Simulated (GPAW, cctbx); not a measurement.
# Bonding in Cs2PbF4 as X-rays see it

Question: by how much does bonding change the X-ray structure factors of Cs2PbF4, how firmly does DFT give the change, and what does a routine refinement make of it?

The start was made by putting kin elements into a known structure type; the compound need not exist, or be stable, in this form. All numbers below are calculated.

## Step 1: Find the equilibrium geometry

The density hangs on the geometry, so cell and atoms are relaxed first, with the symmetry held. The cutoff is set higher than for the density because stress converges slowly with plane waves.

Settings: GPAW 26.7.0, PBE, 900 eV, 3×3×3 k-points, Fermi–Dirac width 0.05 eV, BFGS to 0.03 eV/Å.

```text
cell
1.0
     0.000000000   -4.901000000    0.000000000
     4.901000000    0.000000000    0.000000000
    -2.450500000    2.450500000    7.884500000
Pb Cs F
1 2 4
Direct
0.000000000 0.000000000 0.000000000
0.642900000 0.642900000 0.285800000
0.357100000 0.357100000 0.714200000
0.000000000 0.500000000 0.000000000
0.500000000 0.000000000 0.000000000
0.838600000 0.838600000 0.677200000
0.161400000 0.161400000 0.322800000
```

```console
$ OMP_NUM_THREADS=1 mpirun -n 4 gpaw python run.py > gpaw.log
```

```text
BFGS:    0      -30.532878        0.509028
BFGS:    1      -30.540096        0.491507
BFGS:    2      -30.584625        0.316263
BFGS:    3      -30.590962        0.225645
...
BFGS:   13      -30.598613        0.034308
BFGS:   14      -30.598797        0.031839
BFGS:   15      -30.599333        0.029385
cell  4.8343 4.8343 8.2868  106.96 106.96 90.00
volume 176.425 A^3, largest force 0.022 eV/A, largest stress 0.19 GPa
```

After 15 steps the volume has changed by -6.8 % and the energy by -0.066 eV; the largest stress left is 0.19 GPa. It took 5.7 min on 4 cores of Arm Neoverse V2 (shared host), peak memory 1.8 GiB.

Relaxed structure: I4/mmm (no. 139), a = 4.8343 Å, b = 4.8343 Å, c = 15.0978 Å, α = 90.00°, β = 90.00°, γ = 90.00°.

```csv
atom,mult.,x,y,z
Pb1,2,0,0,0
Cs1,4,1/2,1/2,0.1476
F1,4,1/2,0,0
F2,4,1/2,1/2,0.3373
```

## Step 2: The all-electron density

X-rays see the whole electron density, so the PAW density is rebuilt with its core regions. Subtracting spherical free atoms from the same code cancels the cores and leaves the deformation density Δρ, the part due to bonding.

Settings: PBE, 550 eV, 4×4×4 k-points, Fermi–Dirac width 0.05 eV; primitive cell of 7 atoms.

```console
$ OMP_NUM_THREADS=1 mpirun -n 4 gpaw python run.py > gpaw.log
```

```text
|iter:   1|       0s |  -33.229096 | -0.08 |       |
|iter:   2|       2s |  -32.453920 | -1.44 | -1.13 |
|iter:   3|       5s |  -30.219773 | -0.40 | -1.18 |
...
|iter:   8|      17s |  -30.198436c| -5.77 | -3.29 |
|iter:   9|      20s |  -30.198441c| -7.05 | -3.86 |
|iter:  10|      21s |  -30.198441c| -7.65c| -4.84c|
```

```text
gpts.py:43: UserWarning: Initial realspace grid (27,27,45) inconsistent with symmetries.
gpts.py:43: UserWarning: Initial realspace grid (27,27,45) inconsistent with symmetries.
gpts.py:43: UserWarning: Initial realspace grid (27,27,45) inconsistent with symmetries.
gpts.py:43: UserWarning: Initial realspace grid (27,27,45) inconsistent with symmetries.
gpts.py:70: UserWarning: Using symmetrized grid: (45,45,45).
gpts.py:70: UserWarning: Using symmetrized grid: (45,45,45).
gpts.py:70: UserWarning: Using symmetrized grid: (45,45,45).
gpts.py:70: UserWarning: Using symmetrized grid: (45,45,45).
grid (90, 90, 90)  electrons 228.000  moved by bonding 1.659 e
deformation density beyond 0.5 A of the nuclei: max 0.154, min -0.049 e/A^3
atom        x       y       z   Voronoi charge  moment
Pb1    0.0000  0.0000  0.0000      0.378       0.00
Cs2    0.6476  0.6476  0.2952      0.223       0.00
Cs3    0.3524  0.3524  0.7048      0.223       0.00
F 4    0.0000  0.5000  0.0000     -0.177       0.00
F 5    0.5000  0.0000  0.0000     -0.177       0.00
F 6    0.8373  0.8373  0.6747     -0.236       0.00
F 7    0.1627  0.1627  0.3253     -0.236       0.00
mean inner potential of superposed free atoms 14.091 V
total magnetic moment 0.000 muB
```

Deformation density in a plane through the shortest contact of the Pb atom at the origin, in 0.01 e/Å³ (clipped at ±99); x from -1.6 to 4.0 Å, y from 2.4 down to -2.4 Å:

```text
 -1   1   6   9   .   .  13   3   0  -1  -1  -1  -1  -1   1   6
 -1   0   4  13   .   7   7   2  -1  -1  -1  -1  -1  -1   0   4
 -1  -1   0   3   6   5   2  -1  -1  -1  -1  -1  -1  -1  -1   0
 -1  -3  -3  -3  -2  -2  -3  -3  -2  -1   1   1   0  -1  -3  -3
  0  -3  -4  -4   0  -1  -4  -4  -2   3   6   6   4   0  -3  -4
  4  -2  -4   3   .   0   1  -4   1   7   8   .  13   4  -2  -3
  6  -1  -1   5   .   .   6  -4   2  12   .   .   4   5  -2   0
  4  -2  -4   3   .   0   1  -4   1   7   8   .  13   4  -2  -3
  0  -3  -4  -4   0  -1  -4  -4  -2   3   6   6   4   0  -3  -4
 -1  -3  -3  -3  -2  -2  -3  -3  -2  -1   1   1   0  -1  -3  -3
 -1  -1   0   3   6   5   2  -1  -1  -1  -1  -1  -1  -1  -1   0
 -1   0   4  13   .   7   7   2  -1  -1  -1  -1  -1  -1   0   4
 -1   1   6   9   .   .  13   3   0  -1  -1  -1  -1  -1   1   6
```

Atoms in or within 0.15 Å of the plane: Pb (0.0, 0.0), F (2.4, 0.0), F (0.0, 2.4), F (0.0, -2.4) Å. Dots mark points within about 0.45 Å of a nucleus; large values next to them are atomic features.

F gains most (-0.21 e) and Pb loses most (+0.38 e), in averages over each element's sites; F is the most electronegative element, but the order of the others doesn't follow electronegativity. Such charges fall far short of formal ones, since overlapping free atoms already put density on their neighbours. Along the shortest contact from the Pb atom at the map's origin, Pb–F at 2.42 Å, Δρ is -0.01 e/Å³ at the midpoint and highest, +0.13, 1.80 Å from Pb (points within 0.5 Å of a nucleus left out): little sits at the middle, as in a polar contact, whose build-up shifts to the more electronegative atom. At the midpoints of other shortest contacts it is -0.01 (Cs–F, 2.87 Å) e/Å³. Point values carry grid noise of about 0.01 e/Å³. The run needed 10 iterations, 33 s.

## Step 3: Structure factors

The Fourier components of Δρ, added to those of the free atoms, give the static X-ray structure factors; the Mott–Bethe relation turns them into the Fourier components V of the potential that fast electrons feel.

```text
static structure factors of the conventional cell: F in electrons, V (Mott-Bethe) in volts
   h  k  l      d  |F| table  |F| free   |F| DFT   change   |V| free  |V| DFT  change %
   0  0  2  7.5489   119.658   119.427   119.502    0.075     1.864    1.808     -3.0
   1  0  1  4.6040    50.902    50.584    50.972    0.388     0.058    0.049    -16.5
   0  0  4  3.7744     0.298     0.557     0.429   -0.128     1.098    1.122      2.2
   1  0  3  3.4864   296.559   296.666   295.242   -1.424     5.902    6.127      3.8
   1  1  0  3.4184   338.100   338.042   338.295    0.253     6.976    6.938     -0.6
   1  1  2  3.1140    50.337    50.494    48.636   -1.858     0.069    0.165    137.9
   1  0  5  2.5610   163.697   163.570   164.119    0.549     2.637    2.591     -1.8
   1  1  4  2.5337    51.901    51.743    53.085    1.341     2.231    2.119     -5.0
   0  0  6  2.5163   325.212   324.856   326.961    2.106     6.276    6.103     -2.8
   2  0  0  2.4171   364.404   364.090   365.950    1.860     6.976    6.835     -2.0
   2  0  2  2.3020   102.305   102.129   102.850    0.720     1.364    1.314     -3.6
   2  1  1  2.1401    46.337    46.130    46.650    0.519     0.278    0.247    -11.1
   2  0  4  2.0355     3.448     3.228     3.628    0.400     0.523    0.545      4.1
   1  1  6  2.0265   254.419   254.499   254.620    0.121     3.983    3.977     -0.2
```

The largest X-ray change is +2.11 e on 006, 0.6 % of |F|. For electrons V goes as (Z − F)/g², so a change of F counts against Z − F, which is small at low angle and wherever the atoms' terms cancel: |V| of 211 moves by -11.1 % (0.28 to 0.25 V) against +1.1 % in |F|. The tabulated Hartree–Fock atoms differ from the free DFT atoms by up to 0.36 e, so the choice of reference atom matters too.

## Step 4: The functional ladder

The same geometry is run with other functionals, to see whether the bonding signal is larger than the spread between approximations. Free atoms are LDA for LDA and PBE otherwise; meta-GGAs and hybrids keep PBE cores. Any other changed setting is in the row's label.

```csv
run,ΔF 006 (e),ΔF 200 (e),ΔF 112 (e),q(F) (e),moved (e),time
PBE,+2.106,+1.860,-1.858,-0.206,1.659,33 s
LDA,+1.896,+1.673,-1.765,-0.206,1.565,31 s
r2SCAN,+2.268,+1.995,-1.956,-0.218,1.780,1.9 min
```

At the base's settings ΔF(006) spans +1.896 to +2.268 e, a spread of 18 % of the PBE value; over the three listed reflections the spread is at most 18 %, so sign and size hold across the functionals. Times are from shared hosts.

## Step 5: What a spherical-atom refinement makes of it

Routine crystallography fits spherical atoms. To see the bias, intensities are simulated from tabulated atoms plus the DFT change ΔF, so that bonding alone can misfit (11516 reflections of the full sphere, merged to the counts below, to 0.4 Å, 1.5 % proportional noise plus counting noise, assumed isotropic U as listed, Δρ smeared by the mean U) and refined with cctbx over different ranges.

| range | data | R1 | GooF | U Pb1 (true 0.0056) | U Cs1 (true 0.0065) | U F1 (true 0.0118) | U F2 (true 0.0118) | largest shift (Å) | Δρ max, min (e/Å³) |
| --- | --- | --- | --- | --- | --- | --- | --- | --- | --- |
| all data | 897 | 0.0041 | 1.00 | 0.0056 | 0.0065 | 0.0117 | 0.0118 | 0.0002 | 0.37, -0.41 |
| low resolution, d > 0.84 | 118 | 0.0033 | 1.28 | 0.0056 | 0.0066 | 0.0115 | 0.0120 | 0.0011 | 0.17, -0.20 |
| high order, d < 0.75 | 735 | 0.0045 | 0.94 | 0.0056 | 0.0065 | 0.0117 | 0.0117 | 0.0000 | 0.38, -0.43 |
| occupancies free, d > 0.7 | 193 | 0.0032 | 1.06 | 0.0056 | 0.0065 | 0.0131 | 0.0128 | 0.0006 | 0.25, -0.15 |

With all data GooF is 1.00, so at this noise the bonding hardly shows; the top residual peak, near noise level, lies 1.84 Å from Cs and 2.15 Å from F. No U is off by more than 3 s.u. at low resolution. With Pb1 held at 1 and the scale free, the other occupancies refine to Cs1 0.999(0.001), F1 1.032(0.005) and F2 1.017(0.006), on sites that are all full: they absorb part of the misfit, and only ratios to the fixed site mean anything.

## Step 6: Answer

Bonding moves 1.66 e in the primitive cell of Cs2PbF4 and changes the structure factors of the conventional cell in the table above by at most 2.11 e (006, 0.6 %), and among reflections above 2 % of the strongest by up to 3.7 % (112). The shortest bond, Pb–F, has Δρ = -0.01 e/Å³ at its midpoint, low for a shared bond; with the charge transfer this is a polar contact. At the base's settings ΔF(006) spans +1.896 to +2.268 e, a spread of 18 % of the PBE value; over the three listed reflections the spread is at most 18 %, so sign and size hold across the functionals. With all data GooF is 1.00, so at this noise the bonding hardly shows. Limits: static density, frozen cores, no spin–orbit coupling.

[Outputs are excerpts: Python notices, other lines and further rows are left out; steps that failed or that the build refused (PBEsol, TPSS) are not shown.]

[Logs are printed without paths, hosts, clocks, repeated set-up lines and the standing remarks that a program may print on its own settings, such as how far it seeks lower states.]
